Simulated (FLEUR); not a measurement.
## Anisotropy, exchange couplings and Dzyaloshinskii–Moriya interaction of 1 ML Ni on Ru(0001), hcp site, 2 substrate layers with FLEUR

One state of 1 ML Ni on Ru(0001), hcp site, 2 substrate layers is converged without symmetry. Force theorems then give its anisotropy, exchange couplings and Dzyaloshinskii–Moriya interaction.

Calculated with FLEUR MaX-R8.1; LDA (VWN); all-electron FLAPW film, Dirac cores, scalar-relativistic bands.

## 1. Starting point

The cell holds 3 atoms: 2 Ru and 1 Ni. Its edges and angles: a = 2.706 Å, b = 2.706 Å, c = 18.210 Å, α = 90.0°, β = 90.0°, γ = 120.0°. Pseudomorphic film on a typed substrate lattice, hard-sphere layer spacings, unrelaxed. Vacuum lies along c.

Coordinates:

```cif
data_structure
_symmetry_space_group_name_H-M 'P 1'
_symmetry_Int_Tables_number 1
_cell_length_a 2.7058
_cell_length_b 2.7058
_cell_length_c 18.2104
_cell_angle_alpha 90.000
_cell_angle_beta 90.000
_cell_angle_gamma 120.000
_cell_volume 115.46
loop_
_atom_site_label
_atom_site_type_symbol
_atom_site_fract_x
_atom_site_fract_y
_atom_site_fract_z
_atom_site_occupancy
Ru1 Ru 0.00000 0.00000 0.38439 1
Ru2 Ru 0.66667 0.33333 0.50196 1
Ni3 Ni 0.00000 0.00000 0.61560 1
```

## 2. Reference state

The force theorems are single passes in this state's potential, so it has to be converged first.

No symmetry is used, so that later steps may turn the spins freely; k and −k are joined. FLEUR takes the sheet as a true film: the images along c are dropped, heights are typed in bohr, and the vacuum on both sides is semi-infinite. inpgen writes inp.xml from crystal.txt; cutoffs, mixing, functional, smearing and local orbitals are then set in the file. The k list scf (kpts.xml, not shown) is a Γ-centred 14×14×1 mesh; where the ranks do not divide the number of points, some are split in two of half the weight.

inp.xml reads:

```
<?xml version="1.0" encoding="UTF-8" standalone="no"?>
<fleurInput fleurInputVersion="0.39">
   <comment>
      NiRu2
   </comment>
   <calculationSetup>
      <cutoffs Kmax="3.6" Gmax="10.8" GmaxXC="10.8" numbands="0"/>
      <scfLoop itmax="120" minDistance="0.00002" maxIterBroyd="15" imix="Anderson" alpha="0.03" precondParam="0.0" spinf="2.0" sdNocoIR="T"/>
      <coreElectrons ctail="F" frcor="F" kcrel="0" coretail_lmax="0"/>
      <xcFunctional name="vwn" relativisticCorrections="F"/>
      <magnetism jspins="2" l_noco="F" l_ss="F">
         <qss>0.0 0.0 0.0</qss>
         <mtNocoParams l_mperp="F" l_mtNocoPot="F" l_relaxSQA="F" mag_mixing_scheme="0" mix_RelaxWeightOffD="1.0" l_constrained="F" mix_constr="1.0"/>
         <sourceFreeMag l_sourceFree="F" l_scaleMag="F" mag_scale="1.0"/>
      </magnetism>
      <soc l_soc="F" theta="0.0" phi="0.0" spav="F"/>
      <expertModes spex="0" secvar="F"/>
      <geometryOptimization l_f="F" forcealpha="1.0" forcemix="BFGS" epsdisp="0.00001" epsforce="0.00001"/>
      <ldaU l_linMix="F" mixParam="0.05" spinf="1.0"/>
   </calculationSetup>
   <cell>
      <bzIntegration valenceElectrons="46.0" mode="hist" fermiSmearingEnergy="0.00183747">
         <kPointListSelection listName="scf"/>
         <xi:include xmlns:xi="http://www.w3.org/2001/XInclude" href="kpts.xml"> </xi:include>
      </bzIntegration>
      <xi:include xmlns:xi="http://www.w3.org/2001/XInclude" href="sym.xml"> </xi:include>
      <filmLattice scale="1.0" dVac="13.42" dTilda="15.92">
         <bravaisMatrixFilm>
            <row-1>    5.1132214524806576    -0.0000001170874307</row-1>
            <row-2>   -2.5566106248470737     4.4281797315674236</row-2>
         </bravaisMatrixFilm>
         <vacuumEnergyParameters vacuum="1" spinUp="-.25" spinDown="-.25"/>
         <vacuumEnergyParameters vacuum="2" spinUp="-.25" spinDown="-.25"/>
      </filmLattice>
   </cell>
   <atomSpecies>
      <species name="Ruthenium (Ru)" element="Ru" atomicNumber="44">
         <mtSphere radius="2.33" gridPoints="771" logIncrement="0.016"/>
         <atomicCutoffs lmax="8" lnonsphr="6"/>
         <electronConfig flipSpins="F">
            <coreConfig>(1s1/2) (2s1/2) (2p1/2) (2p3/2) (3s1/2) (3p1/2) (3p3/2) (4s1/2) (3d3/2) (3d5/2)</coreConfig>
            <valenceConfig>(4p1/2) (4p3/2) (5s1/2) (4d3/2) (4d5/2)</valenceConfig>
            <stateOccupation state="(5s1/2)" spinUp="0.500000" spinDown="0.500000"/>
            <stateOccupation state="(4d3/2)" spinUp="1.400000" spinDown="1.400000"/>
            <stateOccupation state="(4d5/2)" spinUp="2.100000" spinDown="2.100000"/>
         </electronConfig>
         <energyParameters s="5" p="5" d="4" f="4"/>
         <lo type="SCLO" l="1" n="4" eDeriv="0"/>
      </species>
      <species name="Nickel (Ni1.000" element="Ni" atomicNumber="28">
         <mtSphere radius="2.33" gridPoints="771" logIncrement="0.016"/>
         <atomicCutoffs lmax="8" lnonsphr="6"/>
         <electronConfig flipSpins="F">
            <coreConfig>(1s1/2) (2s1/2) (2p1/2) (2p3/2)</coreConfig>
            <valenceConfig>(3s1/2) (3p1/2) (3p3/2) (4s1/2) (3d3/2) (3d5/2)</valenceConfig>
            <stateOccupation state="(3d3/2)" spinUp="1.6" spinDown="1.6"/>
            <stateOccupation state="(3d5/2)" spinUp="2.9" spinDown="1.9"/>
         </electronConfig>
         <energyParameters s="4" p="4" d="3" f="4"/>
         <lo type="SCLO" l="0" n="3" eDeriv="0"/>
         <lo type="SCLO" l="1" n="3" eDeriv="0"/>
      </species>
   </atomSpecies>
   <atomGroups>
      <atomGroup species="Ruthenium (Ru)">
         <filmPos label="                   1">.0000000000 .0000000000 -3.9782796143</filmPos>
         <force calculate="T" relaxXYZ="TTT"/>
         <nocoParams  alpha="0.0" beta="0.0"/>
      </atomGroup>
      <atomGroup species="Ruthenium (Ru)">
         <filmPos label="                   2">-1.000/3.000 1.000/3.000 .0675521204</filmPos>
         <force calculate="T" relaxXYZ="TTT"/>
         <nocoParams  alpha="0.0" beta="0.0"/>
      </atomGroup>
      <atomGroup species="Nickel (Ni1.000">
         <filmPos label="                   3">.0000000000 .0000000000 3.9782796143</filmPos>
         <force calculate="T" relaxXYZ="TTT"/>
         <nocoParams  alpha="0.0" beta="0.0"/>
      </atomGroup>
   </atomGroups>
   <output dos="F" band="F" slice="F">
      <bandDOS minEnergy="-.5*Htr" maxEnergy="0.5*Htr" sigma="0.015" storeEVData="T"/>
      <plotting iplot="0" polar="F">
         <plot TwoD="T" vec1="  1.0  0.0  0.0" vec2="  0.0  1.0  0.0" vec3="  0.0  0.0  1.0" zero="  0.0  0.0 -0.5" file="plot"/>
      </plotting>
      <moessbauerParams electricFieldGradient="F" isomerShift="F" coreHyperfine="F" valenceHyperfine="F"/>
   </output>
</fleurInput>
```

crystal.txt reads:

```
NiRu2
&input film=T cartesian=F /
2.70580026699  -0.00000006196  0.00000000000
-1.35290007984  2.34329179976  0.00000000000
0.00000000000  0.00000000000  1.00000000000
1.8897261246
1.0 1.0 1.0

3
44 0.00000000000  0.00000000000  -3.97827961427
44 0.66666666667  0.33333333333  0.06755212043
28 0.00000000000  0.00000000000  3.97827961427 : 1.000

&kpt div1=14 div2=14 div3=1 gamma=T /
```

Run with:

```
$ OMP_NUM_THREADS=1 inpgen -f crystal.txt -nosym -noco > inpgen.log  # inp.xml is then edited as shown
$ OMP_NUM_THREADS=1 mpirun -n 4 fleur_MPI > fleur.log
```

The log of the run:

```text
Welcome to FLEUR        (www.flapw.de)
      MaX-Release 8.1          (www.max-centre.eu)

 ========== k-point set info ==========
 Selected k-point list: scf
 k-point list type: mesh
 0 x 0 x 0
 Number of k points: 100

 ------------Calculation Setup---------------------------
 Number of MPI-tasks      :            4
 Number of PE/node        :            4
 Number of OMP-threads    :            1
 k-points in parallel     :            4
 pe's per k-point         :            1
 No of k-point loops      :           25
 Eigenvalue solver        :       lapack
 Number of basis functions:          309
 Approximate size of matrices (H+S) per k-point:         0.003 GB
 --------------------------------------------------------
 Iteration:     1   Distance:      32.34527229 me/bohr^3
 Iteration:     2   Distance:      22.97538908 me/bohr^3
 Iteration:     3   Distance:      28.10652756 me/bohr^3
 Iteration:     4   Distance:      23.42364958 me/bohr^3
 Iteration:     5   Distance:       9.49161071 me/bohr^3
 Iteration:     6   Distance:       8.04328895 me/bohr^3
 Iteration:     7   Distance:       9.13140104 me/bohr^3
 Iteration:     8   Distance:       7.66304294 me/bohr^3
 Iteration:     9   Distance:       6.41541096 me/bohr^3
 Iteration:    10   Distance:       4.04650130 me/bohr^3
[... 43 iterations left out ...]
 Iteration:    54   Distance:       0.00014480 me/bohr^3
 Iteration:    55   Distance:       0.00016261 me/bohr^3
 Iteration:    56   Distance:       0.00007946 me/bohr^3
 Iteration:    57   Distance:       0.00003094 me/bohr^3
 Iteration:    58   Distance:       0.00003931 me/bohr^3
 Iteration:    59   Distance:       0.00004941 me/bohr^3
 Iteration:    60   Distance:       0.00005324 me/bohr^3
 Iteration:    61   Distance:       0.00002804 me/bohr^3
 Iteration:    62   Distance:       0.00005141 me/bohr^3
 Iteration:    63   Distance:       0.00001075 me/bohr^3

 ********************************************************************
 Run finished successfully
 Stop message:
   all done
 ********************************************************************

--- out.xml (last complete iteration) ---
<iteration numberForCurrentRun="   63" overallNumber="   63">
         [... left out ...]
         <bandgap value="0.0000000025" units="eV"/>
         <sumValenceSingleParticleEnergies value="-51.2501436070" units="Htr"/>
         <FermiEnergy value="-0.1885442702" units="Htr"/>
         <valenceDensity>
            <mtCharges spin="1">
               <mtCharge atomType="1" total="6.0326267" s="0.1500523" p="3.0794414" d="2.7823794" f="0.0163563"/>
               <mtCharge atomType="2" total="6.1293568" s="0.1529913" p="3.1085639" d="2.8401909" f="0.0221377"/>
               <mtCharge atomType="3" total="8.7240750" s="1.2093228" p="3.1364235" d="4.3672330" f="0.0083795"/>
            </mtCharges>
            <mtCharges spin="2">
               <mtCharge atomType="1" total="6.0282169" s="0.1498453" p="3.0789694" d="2.7790017" f="0.0161023"/>
               <mtCharge atomType="2" total="5.9840673" s="0.1529331" p="3.1088498" d="2.6945601" f="0.0223382"/>
               <mtCharge atomType="3" total="8.2732229" s="1.2083030" p="3.1374347" d="3.9165895" f="0.0082557"/>
            </mtCharges>
            <spinDependentCharge spin="1" total="23.3062349" interstitial="2.3010316" mtSpheres="20.8860585" vacuum1="0.0430678" vacuum2="0.0760769"/>
            <spinDependentCharge spin="2" total="22.6937654" interstitial="2.2977447" mtSpheres="20.2855071" vacuum1="0.0409082" vacuum2="0.0696054"/>
            <totalCharge value="46.0000002866"/>
         </valenceDensity>
         [... left out ...]
         <allElectronCharges>
            <spinDependentCharge spin="1" total="58.3062349" interstitial="2.3068960" mtSpheres="55.8801942" vacuum1="0.0430678" vacuum2="0.0760769"/>
            <spinDependentCharge spin="2" total="57.6937654" interstitial="2.3036145" mtSpheres="55.2796373" vacuum1="0.0409082" vacuum2="0.0696054"/>
            <totalCharge value="116.0000003043"/>
         </allElectronCharges>
         <magneticMomentsInMTSpheres units="muBohr">
            <globalMagMoment atomType="1" vec="0.00000   0.00000   0.00441"/>
            <localMagMoment atomType="1" vec="0.00000   0.00000   0.00441"/>
            <globalMagMoment atomType="2" vec="0.00000   0.00000   0.14530"/>
            <localMagMoment atomType="2" vec="0.00000   0.00000   0.14530"/>
            <globalMagMoment atomType="3" vec="0.00000   0.00000   0.45085"/>
            <localMagMoment atomType="3" vec="0.00000   0.00000   0.45085"/>
         </magneticMomentsInMTSpheres>
         <moessbauerParams unitsHFF="kG" unitsIS="e/bohr^3" unitsEFG="Htr/bohr^2">
         </moessbauerParams>
         <totalEnergy value="   -10573.2123769257" units="Htr">
            <sumOfEigenvalues value="    -6332.0995980753">
               <coreElectrons value="-6280.8494544683"/>
               <valenceElectrons value="-51.2501436070"/>
            </sumOfEigenvalues>
            <densityCoulombPotentialIntegral value="-16868.6108438455"/>
            <densityEffectivePotentialIntegral value="-17292.3232930993"/>
            <chargeDenXCDenIntegral value="-319.7052725201"/>
            <FockExchangeEnergyValence value="0.0000000000"/>
            <FockExchangeEnergyCore value="0.0000000000"/>
            <atomTypeDependentContributions atomType="1">
               <electronNucleiInteractionDifferentMTs value="5463.7849193463"/>
               <MadelungTerm value="-12.8637768391"/>
            </atomTypeDependentContributions>
            <atomTypeDependentContributions atomType="2">
               <electronNucleiInteractionDifferentMTs value="5464.2520756474"/>
               <MadelungTerm value="-12.1760363851"/>
            </atomTypeDependentContributions>
            <atomTypeDependentContributions atomType="3">
               <electronNucleiInteractionDifferentMTs value="1822.4355041664"/>
               <MadelungTerm value="-3.9130651225"/>
            </atomTypeDependentContributions>
            <tkbTimesEntropy value="0.0016875184"/>
            <freeEnergy value="-10573.2140644440"/>
            <extrapolationTo0K value="-10573.2132206849"/>
         </totalEnergy>
         <densityConvergence units="me/bohr^3">
            <chargeDensity spin="1" distance="0.0000057460"/>
            <chargeDensity spin="2" distance="0.0000087999"/>
            <overallChargeDensity distance="0.0000107494"/>
            <spinDensity distance="0.0000102645"/>
         </densityConvergence>
      </iteration>
```

It took 6 min on 4 MPI ranks of Intel Xeon Platinum 8259CL at 2.50GHz (Skylake/Cascade Lake), shared host; peak memory 0.79 GiB; 24 min of CPU time.

Spin moment in the muffin-tin sphere by atom:

| atom | spin moment in the muffin-tin sphere (μB) |
| --- | --- |
| Ru1 | 0.004 |
| Ru2 | 0.145 |
| Ni3 | 0.451 |

This step gave:

* free energy: -287711.8118 eV
* program's band gap on this mesh (in a metal only a level spacing): 2.50e-9 eV
* magnetization: 0.6125 μB
* final state: ferromagnetic

After 63 cycles the largest moment stands at 0.451 μB.

## 3. Anisotropy by the force theorem

Anisotropy is a small difference, so it is taken from sums over occupied states at a frozen potential, where most errors cancel.

One pass with spin–orbit coupling for each direction, from the saved density. The k list mae (kpts.xml, not shown) is a Γ-centred 27×27×1 mesh.

inp.xml, as its differences from that of step 2:

```diff
@@ -6,4 +6,4 @@
    <calculationSetup>
-      <cutoffs Kmax="3.6" Gmax="10.8" GmaxXC="10.8" numbands="0"/>
-      <scfLoop itmax="120" minDistance="0.00002" maxIterBroyd="15" imix="Anderson" alpha="0.03" precondParam="0.0" spinf="2.0" sdNocoIR="T"/>
+      <cutoffs Kmax="3.6" Gmax="10.8" GmaxXC="10.8" numbands="118"/>
+      <scfLoop itmax="1" minDistance="0.00002" maxIterBroyd="15" imix="Anderson" alpha="0.03" precondParam="0.0" spinf="2.0" sdNocoIR="T"/>
       <coreElectrons ctail="F" frcor="F" kcrel="0" coretail_lmax="0"/>
@@ -15,3 +15,3 @@
       </magnetism>
-      <soc l_soc="F" theta="0.0" phi="0.0" spav="F"/>
+      <soc l_soc="T" theta="0.0" phi="0.0" spav="F"/>
       <expertModes spex="0" secvar="F"/>
@@ -22,3 +22,3 @@
       <bzIntegration valenceElectrons="46.0" mode="hist" fermiSmearingEnergy="0.00183747">
-         <kPointListSelection listName="scf"/>
+         <kPointListSelection listName="mae"/>
          <xi:include xmlns:xi="http://www.w3.org/2001/XInclude" href="kpts.xml"> </xi:include>
@@ -87,2 +87,5 @@
    </output>
+   <forceTheorem>
+      <MAE theta="0.0 1.5707963 1.5707963" phi="0.0 0.0 1.5707963"/>
+   </forceTheorem>
 </fleurInput>
```

Run with:

```
$ OMP_NUM_THREADS=1 mpirun -n 4 fleur_MPI -warn_only > fleur.log
```

The log of the run:

```text
[banner, memory and clock lines left out]
Welcome to FLEUR        (www.flapw.de)
      MaX-Release 8.1          (www.max-centre.eu)

 ========== k-point set info ==========
 Selected k-point list: mae
 k-point list type: mesh
 0 x 0 x 0
 Number of k points: 732

 [... set-up left out ...]
 ********************************************************************
 Run finished successfully
 Stop message:
   Forcetheorem MAE
 ********************************************************************

--- out.xml (force theorem) ---
<Forcetheorem_MAE Angles="3" units="Htr">
            <Angle theta="0.0000000" phi="0.0000000" ev-sum="-51.259281661"/>
            <Angle theta="1.5707963" phi="0.0000000" ev-sum="-51.259284639"/>
            <Angle theta="1.5707963" phi="1.5707963" ev-sum="-51.259284628"/>
         </Forcetheorem_MAE>
```

The job ended after 3.1 min (4 MPI ranks; peak memory 2.1 GiB).

Anisotropy energies, by row:

| axis | x | y | z | band energy less the first axis' (meV a cell) |
| --- | --- | --- | --- | --- |
| z | 0 | 0 | 1 | 0 |
| x | 1 | 0 | 0 | -0.08104 |
| y | 0 | 1 | 0 | -0.08074 |

Shape anisotropy is not in these numbers.

## 4. Cone spirals, atoms 2 and 2, phase 0°

A narrow cone is a small rotation, for which the force theorem holds; spirals of any q fit in this cell.

The named atoms tilt by 10° and precess with wavevector q; single atoms give J_aa(q), pairs at phases 0° and 90° the two parts of J_ab(q). The points are the irreducible ones of a 6×6×1 mesh. The k list spirals (kpts.xml, not shown) is a Γ-centred 12×12×1 mesh.

inp.xml, as its differences from that of step 3:

```diff
@@ -6,3 +6,3 @@
    <calculationSetup>
-      <cutoffs Kmax="3.6" Gmax="10.8" GmaxXC="10.8" numbands="118"/>
+      <cutoffs Kmax="3.6" Gmax="10.8" GmaxXC="10.8" numbands="0"/>
       <scfLoop itmax="1" minDistance="0.00002" maxIterBroyd="15" imix="Anderson" alpha="0.03" precondParam="0.0" spinf="2.0" sdNocoIR="T"/>
@@ -10,3 +10,3 @@
       <xcFunctional name="vwn" relativisticCorrections="F"/>
-      <magnetism jspins="2" l_noco="F" l_ss="F">
+      <magnetism jspins="2" l_noco="T" l_ss="T">
          <qss>0.0 0.0 0.0</qss>
@@ -15,3 +15,3 @@
       </magnetism>
-      <soc l_soc="T" theta="0.0" phi="0.0" spav="F"/>
+      <soc l_soc="F" theta="0.0" phi="0.0" spav="F"/>
       <expertModes spex="0" secvar="F"/>
@@ -22,3 +22,3 @@
       <bzIntegration valenceElectrons="46.0" mode="hist" fermiSmearingEnergy="0.00183747">
-         <kPointListSelection listName="mae"/>
+         <kPointListSelection listName="spirals"/>
          <xi:include xmlns:xi="http://www.w3.org/2001/XInclude" href="kpts.xml"> </xi:include>
@@ -72,3 +72,3 @@
          <force calculate="T" relaxXYZ="TTT"/>
-         <nocoParams  alpha="0.0" beta="0.0"/>
+         <nocoParams  alpha="0.0" beta="0.1745329"/>
       </atomGroup>
@@ -88,3 +88,11 @@
    <forceTheorem>
-      <MAE theta="0.0 1.5707963 1.5707963" phi="0.0 0.0 1.5707963"/>
+      <spinSpiralDispersion>
+         <q>0.00000000 0.00000000 0.00000000</q>
+         <q>0.00000000 0.16666667 0.00000000</q>
+         <q>0.00000000 0.33333333 0.00000000</q>
+         <q>0.00000000 0.50000000 0.00000000</q>
+         <q>0.16666667 0.16666667 0.00000000</q>
+         <q>0.16666667 0.33333333 0.00000000</q>
+         <q>0.33333333 0.33333333 0.00000000</q>
+      </spinSpiralDispersion>
    </forceTheorem>
```

The log of the run:

```text
[banner, memory and clock lines left out]
Welcome to FLEUR        (www.flapw.de)
      MaX-Release 8.1          (www.max-centre.eu)
 qss = 0 ; not a spin-spiral!

 ========== k-point set info ==========
 Selected k-point list: spirals
 k-point list type: mesh
 0 x 0 x 0
 Number of k points: 144

 [... set-up left out ...]
 ********************************************************************
 Run finished successfully
 Stop message:
   Forcetheorem:SpinSpiralDispersion
 ********************************************************************

--- out.xml (force theorem) ---
<Forcetheorem_SSDISP qvectors="7" units="Htr">
            <Entry q="1" ev-sum="-51.2489517"/>
            <Entry q="2" ev-sum="-51.2489513"/>
            <Entry q="3" ev-sum="-51.2489512"/>
            <Entry q="4" ev-sum="-51.2489514"/>
            <Entry q="5" ev-sum="-51.2489511"/>
            <Entry q="6" ev-sum="-51.2489512"/>
            <Entry q="7" ev-sum="-51.2489514"/>
         </Forcetheorem_SSDISP>
```

It took 80 s on 4 MPI ranks; peak memory 0.73 GiB.

Spiral energies, by row:

| q1 | q2 | q3 | band energy less that at q = 0 (meV a cell) |
| --- | --- | --- | --- |
| 0 | 0 | 0 | 0 |
| 0 | 0.1667 | 0 | 0.01088 |
| 0 | 0.3333 | 0 | 0.01361 |
| 0 | 0.5 | 0 | 0.008163 |
| 0.1667 | 0.1667 | 0 | 0.01633 |
| 0.1667 | 0.3333 | 0 | 0.01361 |
| 0.3333 | 0.3333 | 0 | 0.008163 |

(Continued in part 2 of 3.)

[Logs and program files are shortened in this print: banners, set-up blocks, solver, clock and traceback lines can be left out without a mark of their own.]

[Logs are printed without paths, hosts, clocks, repeated set-up lines and the standing remarks that a program may print on its own settings, such as how far it seeks lower states.]

[Hosts, paths, dates, database ids (printed as entryN), source tags and the programs' standing remarks are cut or masked in the printed files.]

[Where a cell is said to come from a database of computed structures, the database is the Materials Project.]
